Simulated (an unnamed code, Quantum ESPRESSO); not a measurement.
# WS2 (Tungstenite): modes at Γ and the response to a field, part 2 of 4

Which modes does WS2 (Tungstenite) have at the zone centre?

Quantum ESPRESSO 7.5; DFT LDA, scalar-relativistic, plane waves, PseudoDojo norm-conserving pseudopotentials.

So far. Step 2 (A probe with smearing): A gap of 0.98 eV opens on this mesh, so the crystal is taken as an insulator; the start stands at -6.1 GPa. Step 4 (Self-consistent run for the response): The cell stands at -0.13 GPa, close enough for phonons. The relaxed cell has a = 3.124, c = 12.127 Å (conventional setting).

The database entry behind the starting cell differs from later determinations by our own check (an axis about 1.4 % long against later determinations), so it need not match the best structure at ambient conditions.

## Step 5: Linear response at Γ

At q = 0 one unit cell holds all displacements; symmetry groups them into irreducible representations that are solved one by one. The response to a field gives ε∞ and the Born charges, which polar modes need.

ph.in

```
phonons
&inputph
   prefix = 'x'
   outdir = './tmp'
   fildyn = 'g.dyn'
   tr2_ph = 1.0d-18
   epsil = .true.
/
0.000000000 0.000000000 0.000000000
```

Command:

```console
$ OMP_NUM_THREADS=1 mpirun -n 16 ph.x -nk 16 -in ph.in > ph.out
```

What it wrote:

```text
[banners, grids, parts of the stress and lines that vanish by symmetry left out]
[banner, memory and clock lines left out]
Program PHONON v.7.5

     ./tmp/x.save/

     IMPORTANT: XC functional enforced from input :
     Exchange-correlation= PW
                           (   1   4   0   0   0   0   0)
     Any further DFT definition will be discarded
     Please, verify this is what you really want

     G-vector sticks info

     Reading collected, re-writing distributed wavefunctions in ./tmp/

     Number and degeneracy of irreps per q-point
       N         xq(1)         xq(2)         xq(3)   N irreps
       1   0.000000000   0.000000000   0.000000000      12
        1   1   1   2   2   2   1   1   1   2   2   2

     Calculation of q =    0.0000000   0.0000000   0.0000000

     phonons

     bravais-lattice index     =            4
     lattice parameter (alat)  =       5.9034  a.u.
     unit-cell volume          =     691.6515 (a.u.)^3
     number of atoms/cell      =            6
     number of atomic types    =            2
     kinetic-energy cut-off    =      58.0000  Ry
     charge density cut-off    =     232.0000  Ry
     convergence threshold     =      1.0E-18
     beta                      =       0.7000
     number of iterations used =            4
     Exchange-correlation= PW
                           (   1   4   0   0   0   0   0)

     celldm(1)=    5.90337  celldm(2)=    0.00000  celldm(3)=    3.88201
     celldm(4)=    0.00000  celldm(5)=    0.00000  celldm(6)=    0.00000

     crystal axes: (cart. coord. in units of alat)
               a(1) = (  1.0000  0.0000  0.0000 )
               a(2) = ( -0.5000  0.8660  0.0000 )
               a(3) = (  0.0000  0.0000  3.8820 )

     reciprocal axes: (cart. coord. in units 2 pi/alat)
               b(1) = (  1.0000  0.5774 -0.0000 )
               b(2) = (  0.0000  1.1547  0.0000 )
               b(3) = (  0.0000 -0.0000  0.2576 )

     Atoms inside the unit cell:

     Cartesian axes

     site n.  atom      mass           positions (alat units)
        1  W     183.8400   tau(    1) = (   -0.00000    0.57735    0.97050  )
        2  W     183.8400   tau(    2) = (    0.50000    0.28868    2.91151  )
        3  S      32.0600   tau(    3) = (   -0.00000    0.57735    2.41169  )
        4  S      32.0600   tau(    4) = (    0.50000    0.28868    0.47069  )
        5  S      32.0600   tau(    5) = (   -0.00000    0.57735    3.41132  )
        6  S      32.0600   tau(    6) = (    0.50000    0.28868    1.47032  )

     Computing dynamical matrix for
                    q = (   0.0000000   0.0000000   0.0000000 )

     25 Sym.Ops. (with q -> -q+G )

     G cutoff =  204.7992  (  41361 G-vectors)     FFT grid: ( 30, 30,120)
     number of k points=    24
                       cart. coord. in units 2pi/alat
        k(    1) = (   0.0000000   0.0000000   0.0000000), wk =   0.0123457
        k(    2) = (   0.0000000   0.0000000  -0.1287992), wk =   0.0123457
        k(    3) = (   0.0000000   0.1283001   0.0000000), wk =   0.0740741
        [... further k-points left out ...]

     PseudoPot. # 1 for W  read from file:
     ./pseudo/W.upf
     Pseudo is Norm-conserving + core correction, Zval = 14.0

     PseudoPot. # 2 for S  read from file:
     ./pseudo/S.upf
     Pseudo is Norm-conserving + core correction, Zval =  6.0

     Mode symmetry, D_6h(6/mmm) point group:

     Electric field:
     Dielectric constant
     Born effective charges as d Force / d E

     Atomic displacements:
     There are   12 irreducible representations

     Representation     1      1 modes -  To be done

     Representation     2      1 modes -  To be done

     Representation     3      1 modes -  To be done

     Representation     4      2 modes -  To be done

[...]
Representation    11      2 modes -  To be done

     Representation    12      2 modes -  To be done

     Alpha used in Ewald sum =   2.1000

     Electric Fields Calculation

      iter #   1   av.it.:  10.9
      thresh= 1.000E-02 alpha_mix =  0.700 |ddv_scf|^2 =  4.941E-05

      [... iterations left out ...]
      iter #  11   av.it.:  17.3
      thresh= 3.230E-10 alpha_mix =  0.700 |ddv_scf|^2 =  2.616E-19

     End of electric fields calculation

          Dielectric constant in cartesian axis

          (      14.207234294      -0.000000000       0.000000000 )
          (      -0.000000000      14.207234294       0.000000000 )
          (       0.000000000       0.000000000       6.896729457 )

          Effective charges (d Force / dE) in cartesian axis without acoustic sum rule applied (asr)

           atom    1  W     Mean Z*:       -0.67918
      Ex  (       -0.72268       -0.00000       -0.00000 )
      Ey  (       -0.00000       -0.72268       -0.00000 )
      Ez  (       -0.00000       -0.00000       -0.59218 )
           atom    2  W     Mean Z*:       -0.67918
      Ex  (       -0.72268       -0.00000       -0.00000 )
      Ey  (        0.00000       -0.72268       -0.00000 )
      Ez  (       -0.00000       -0.00000       -0.59218 )
           atom    3  S     Mean Z*:        0.33445
      Ex  (        0.35666       -0.00000        0.00000 )
      Ey  (       -0.00000        0.35666        0.00000 )
      Ez  (        0.00000       -0.00000        0.29002 )
           atom    4  S     Mean Z*:        0.33445
      Ex  (        0.35666        0.00000       -0.00000 )
      Ey  (        0.00000        0.35666       -0.00000 )
      Ez  (       -0.00000       -0.00000        0.29002 )
           atom    5  S     Mean Z*:        0.33445
      Ex  (        0.35666       -0.00000       -0.00000 )
      Ey  (        0.00000        0.35666        0.00000 )
      Ez  (       -0.00000       -0.00000        0.29002 )
           atom    6  S     Mean Z*:        0.33445
      Ex  (        0.35666        0.00000        0.00000 )
      Ey  (        0.00000        0.35666        0.00000 )
      Ez  (        0.00000        0.00000        0.29002 )

          Effective charges Sum: Mean:       -0.02059
             -0.01873       -0.00000       -0.00000
             -0.00000       -0.01873       -0.00000
             -0.00000        0.00000       -0.02430

          Effective charges (d Force / dE) in cartesian axis with asr applied:
           atom    1  W     Mean Z*:       -0.67575
      E*x (       -0.71956       -0.00000       -0.00000 )
      E*y (       -0.00000       -0.71956       -0.00000 )
      E*z (       -0.00000        0.00000       -0.58813 )
           atom    2  W     Mean Z*:       -0.67575
      E*x (       -0.71956       -0.00000       -0.00000 )
      E*y (        0.00000       -0.71956       -0.00000 )
      E*z (       -0.00000        0.00000       -0.58813 )
           atom    3  S     Mean Z*:        0.33788
      E*x (        0.35978        0.00000        0.00000 )
      E*y (       -0.00000        0.35978        0.00000 )
      E*z (        0.00000       -0.00000        0.29407 )
           atom    4  S     Mean Z*:        0.33788
      E*x (        0.35978        0.00000       -0.00000 )
      E*y (        0.00000        0.35978       -0.00000 )
      E*z (       -0.00000       -0.00000        0.29407 )
           atom    5  S     Mean Z*:        0.33788
[...]
atom    6  S     Mean Z*:        0.33788
[...]
Representation #   1 mode #   1

     Self-consistent Calculation

      iter #   1   av.it.:   9.1
      thresh= 1.000E-02 alpha_mix =  0.700 |ddv_scf|^2 =  3.891E-05

      [... iterations left out ...]
      iter #  10   av.it.:  16.2
      thresh= 2.004E-10 alpha_mix =  0.700 |ddv_scf|^2 =  3.150E-19

     End of self-consistent calculation

     Convergence has been achieved

     Representation #   2 mode #   2

     Self-consistent Calculation

[...]
[... iterations left out ...]
[...]
End of self-consistent calculation

     Convergence has been achieved

     Representation #   3 mode #   3

     Self-consistent Calculation

[...]
[... iterations left out ...]
[...]
End of self-consistent calculation

     Convergence has been achieved

     Representation #   4 modes #   4   5

     Self-consistent Calculation

[...]
End of self-consistent calculation

     Convergence has been achieved

     Representation #   5 modes #   6   7

[...]
Convergence has been achieved

     Representation #   6 modes #   8   9

[...]
Convergence has been achieved

     Representation #   7 mode #  10

[...]
Convergence has been achieved

     Representation #   8 mode #  11

[...]
Convergence has been achieved

     Representation #   9 mode #  12

[...]
Convergence has been achieved

     Representation #  10 modes #  13  14

[...]
Convergence has been achieved

     Representation #  11 modes #  15  16

     Self-consistent Calculation

[...]
[... iterations left out ...]
[...]
End of self-consistent calculation

     Convergence has been achieved

     Representation #  12 modes #  17  18

     Self-consistent Calculation

      iter #   1   av.it.:   7.8
      thresh= 1.000E-02 alpha_mix =  0.700 |ddv_scf|^2 =  2.911E-08

      [... iterations left out ...]
      iter #   7   av.it.:  18.5
      thresh= 3.687E-10 alpha_mix =  0.700 |ddv_scf|^2 =  1.420E-19

     End of self-consistent calculation

     Convergence has been achieved

     Number of q in the star =    1
     List of q in the star:
          1   0.000000000   0.000000000   0.000000000

          Dielectric constant in cartesian axis

          (      14.207234294      -0.000000000       0.000000000 )
          (      -0.000000000      14.207234294       0.000000000 )
          (       0.000000000       0.000000000       6.896729457 )

          Effective charges (d Force / dE) in cartesian axis without acoustic sum rule applied (asr)

           atom    1  W     Mean Z*:       -0.67918
      Ex  (       -0.72268       -0.00000       -0.00000 )
      Ey  (       -0.00000       -0.72268       -0.00000 )
      Ez  (       -0.00000       -0.00000       -0.59218 )
           atom    2  W     Mean Z*:       -0.67918
      Ex  (       -0.72268       -0.00000       -0.00000 )
      Ey  (        0.00000       -0.72268       -0.00000 )
      Ez  (       -0.00000       -0.00000       -0.59218 )
           atom    3  S     Mean Z*:        0.33445
      Ex  (        0.35666       -0.00000        0.00000 )
      Ey  (       -0.00000        0.35666        0.00000 )
      Ez  (        0.00000       -0.00000        0.29002 )
           atom    4  S     Mean Z*:        0.33445
      Ex  (        0.35666        0.00000       -0.00000 )
      Ey  (        0.00000        0.35666       -0.00000 )
      Ez  (       -0.00000       -0.00000        0.29002 )
           atom    5  S     Mean Z*:        0.33445
      Ex  (        0.35666       -0.00000       -0.00000 )
      Ey  (        0.00000        0.35666        0.00000 )
      Ez  (       -0.00000       -0.00000        0.29002 )
           atom    6  S     Mean Z*:        0.33445
      Ex  (        0.35666        0.00000        0.00000 )
      Ey  (        0.00000        0.35666        0.00000 )
      Ez  (        0.00000        0.00000        0.29002 )

          Effective charges Sum: Mean:       -0.02059
             -0.01873       -0.00000       -0.00000
             -0.00000       -0.01873       -0.00000
             -0.00000        0.00000       -0.02430

          Effective charges (d Force / dE) in cartesian axis with asr applied:
           atom    1  W     Mean Z*:       -0.67575
[...]
atom    2  W     Mean Z*:       -0.67575
[...]
atom    3  S     Mean Z*:        0.33788
[...]
atom    4  S     Mean Z*:        0.33788
[...]
atom    5  S     Mean Z*:        0.33788
      E*x (        0.35978       -0.00000       -0.00000 )
      E*y (        0.00000        0.35978        0.00000 )
      E*z (       -0.00000        0.00000        0.29407 )
           atom    6  S     Mean Z*:        0.33788
      E*x (        0.35978        0.00000        0.00000 )
      E*y (        0.00000        0.35978        0.00000 )
      E*z (        0.00000        0.00000        0.29407 )

     Diagonalizing the dynamical matrix

     q = (    0.000000000   0.000000000   0.000000000 )

 **************************************************************************
     freq (    1) =       0.018549 [THz] =       0.618715 [cm-1]
     freq (    2) =       0.018549 [THz] =       0.618715 [cm-1]
     freq (    3) =       0.036763 [THz] =       1.226294 [cm-1]
     freq (    4) =       0.860248 [THz] =      28.694773 [cm-1]
     freq (    5) =       0.860248 [THz] =      28.694773 [cm-1]
     freq (    6) =       1.347064 [THz] =      44.933214 [cm-1]
     freq (    7) =       8.930588 [THz] =     297.892357 [cm-1]
     freq (    8) =       8.930588 [THz] =     297.892357 [cm-1]
     freq (    9) =       9.005655 [THz] =     300.396300 [cm-1]
     freq (   10) =       9.005655 [THz] =     300.396300 [cm-1]
     freq (   11) =      10.753666 [THz] =     358.703685 [cm-1]
     freq (   12) =      10.753666 [THz] =     358.703685 [cm-1]
     freq (   13) =      10.754411 [THz] =     358.728536 [cm-1]
     freq (   14) =      10.754411 [THz] =     358.728536 [cm-1]
     freq (   15) =      12.571676 [THz] =     419.345963 [cm-1]
     freq (   16) =      12.697762 [THz] =     423.551735 [cm-1]
     freq (   17) =      13.136816 [THz] =     438.196998 [cm-1]
     freq (   18) =      13.251791 [THz] =     442.032171 [cm-1]
 **************************************************************************

     Mode symmetry, D_6h(6/mmm) point group:

     freq (   1-   2) =          0.6  [cm-1]   --> E_1u            I
     freq (   3-   3) =          1.2  [cm-1]   --> A_2u            I
     freq (   4-   5) =         28.7  [cm-1]   --> E_2g            R
     freq (   6-   6) =         44.9  [cm-1]   --> B_1g
     freq (   7-   8) =        297.9  [cm-1]   --> E_2u
     freq (   9-  10) =        300.4  [cm-1]   --> E_1g            R
     freq (  11-  12) =        358.7  [cm-1]   --> E_2g            R
     freq (  13-  14) =        358.7  [cm-1]   --> E_1u            I
     freq (  15-  15) =        419.3  [cm-1]   --> B_2u
     freq (  16-  16) =        423.6  [cm-1]   --> A_1g            R
     freq (  17-  17) =        438.2  [cm-1]   --> A_2u            I
     freq (  18-  18) =        442.0  [cm-1]   --> B_1g
```

Read from the output:

- miss of the charge sum rule: 0.02428 e
- largest acoustic frequency at the zone centre before the sum rule: 1.23 cm⁻¹
- highest optical zone-centre mode (no LO-TO term): 442.0 cm⁻¹
- lowest optical zone-centre mode: 28.69 cm⁻¹
- mean high-frequency dielectric constant: 11.77
- largest Born charge in size (third of the trace): 0.6792 e

Born charge (rows field, columns displacement), before the sum rule (e), principal values of the symmetric part by kind of site:

```
atom  atoms with these values      low   middle     high     mean
  W1                        2  -0.7227  -0.7227  -0.5922  -0.6792
  S3                        4   0.2900   0.3567   0.3567   0.3345
```

In full for W1:

```
-0.7227  0.0000  0.0000
 0.0000 -0.7227  0.0000
 0.0000  0.0000 -0.5922
```

High-frequency dielectric tensor:

```
14.21  0.00  0.00
 0.00 14.21  0.00
 0.00  0.00  6.90
```

The acoustic modes at Γ come out as far as 1.2 cm⁻¹ from zero, where they should vanish, a small numerical error; the Born charges miss their sum rule by 0.024 e, which is fair.

## Step 6: Zone-centre analysis

A rigid shift of the crystal must cost nothing, but grids and finite bases break this; the acoustic sum rule is imposed before the matrix is diagonalised again. With Born charges the intensities follow, and the static dielectric tensor.

dynmat.in

```
&input
   fildyn = 'g.dyn'
   asr = 'crystal'
   fileig = 'dynmat.eig'
   lperm = .true.
/
```

Command:

```console
$ dynmat.x -in dynmat.in > dynmat.out
```

What it wrote:

```text
[banner, memory and clock lines left out]
Program DYNMAT v.7.5

     Reading Dynamical Matrix from file g.dyn
     ...Force constants read
     ...epsilon and Z* read
     Acoustic Sum Rule: || Z*(ASR) - Z*(orig)|| =    1.467427E-02
     Acoustic Sum Rule: ||dyn(ASR) - dyn(orig)||=    1.802054E-05
     A direction for q was not specified:TO-LO splitting will be absent

     Polarizability (A^3 units)
     multiply by 0.217859 for Clausius-Mossotti correction
       107.719099   -0.000000    0.000000
        -0.000000  107.719099    0.000000
         0.000000    0.000000   48.094125

     IR activities are in (D/A)^2/amu units

# mode   [cm-1]    [THz]      IR
    1     -0.00   -0.0000    0.0000
    2     -0.00   -0.0000    0.0000
    3     -0.00   -0.0000    0.0000
    4     28.69    0.8602    0.0000
    5     28.69    0.8602    0.0000
    6     44.93    1.3471    0.0000
    7    297.89    8.9306    0.0000
    8    297.89    8.9306    0.0000
    9    300.40    9.0057    0.0000
   10    300.40    9.0057    0.0000
   11    358.70   10.7537    0.0000
   12    358.70   10.7537    0.0000
   13    358.73   10.7545    0.5026
   14    358.73   10.7545    0.5026
   15    419.35   12.5717    0.0000
   16    423.55   12.6978    0.0000
   17    438.20   13.1369    0.3357
   18    442.03   13.2518    0.0000

Electronic dielectric permittivity tensor (relative, adimensional)
        14.207234   -0.000000    0.000000
        -0.000000   14.207234    0.000000
         0.000000    0.000000    6.896729

 ... with zone-center polar mode contributions
        14.288501    0.000000    0.000000
         0.000000   14.288501    0.000000
         0.000000    0.000000    6.933114

   6) =       1.347064 [THz] =      44.933215 [cm-1]
[end of the log left out, with the tail of the file of modes that dynmat.x writes under the same name]
```

Read from the output:

```yaml
mean_static_dielectric_constant: 11.84
```

Unit eigenvectors of the mass-weighted matrix after the sum rule; no LO-TO term. The modes at Γ (shares of kinetic energy by element, %):

```
mode  frequency (cm⁻¹)  W %  S %
   1               0.0   74   26
   2               0.0   74   26
   3               0.0   74   26
   4              28.7   75   25
   5              28.7   75   25
   6              44.9   75   25
   7             297.9    0  100
   8             297.9    0  100
   9             300.4    0  100
  10             300.4    0  100
  11             358.7   25   75
  12             358.7   25   75
  13             358.7   26   74
  14             358.7   26   74
  15             419.4    0  100
  16             423.6    0  100
  17             438.2   26   74
  18             442.0   25   75
```

Displacements in mode 5 (28.7 cm⁻¹), the largest set to 1:
```
W1   1.00  0.40  0.00
W2  -1.00 -0.40  0.00
S3  -0.99 -0.40  0.00
S4   0.99  0.40  0.00
S5  -0.99 -0.40  0.00
S6   0.99  0.40  0.00
```

Displacements in mode 8 (297.9 cm⁻¹), the largest set to 1:
```
W1   0.00  0.00  0.00
W2   0.00  0.00  0.00
S3   1.00  0.54  0.00
S4  -1.00 -0.54  0.00
S5  -1.00 -0.54  0.00
S6   1.00  0.54  0.00
```

Degenerate modes summed, no LO-TO term. Lines of the infrared spectrum (strongest = 100):

```
position (cm⁻¹)  lines merged  IR intensity, relative
             29             2                     0.0
             45             1                     0.0
            298             2                     0.0
            300             2                     0.0
            359             4                     100
            419             1                     0.0
            424             1                     0.0
            438             1                      33
            442             1                     0.0
```

Static dielectric tensor (ions relaxed, fixed cell):

```
14.29  0.00  0.00
 0.00 14.29  0.00
 0.00  0.00  6.93
```

The rule moves no optical mode by more than 0.1 cm⁻¹.

[end of part 2 of 4]

[Host names and launcher messages were left out of these logs when they were recorded.]

[Logs are printed without paths, hosts, clocks, repeated set-up lines and the standing remarks that a program may print on its own settings, such as how far it seeks lower states.]

[Hosts, paths, dates, database ids (printed as entryN), source tags and the programs' standing remarks are cut or masked in the printed files.]
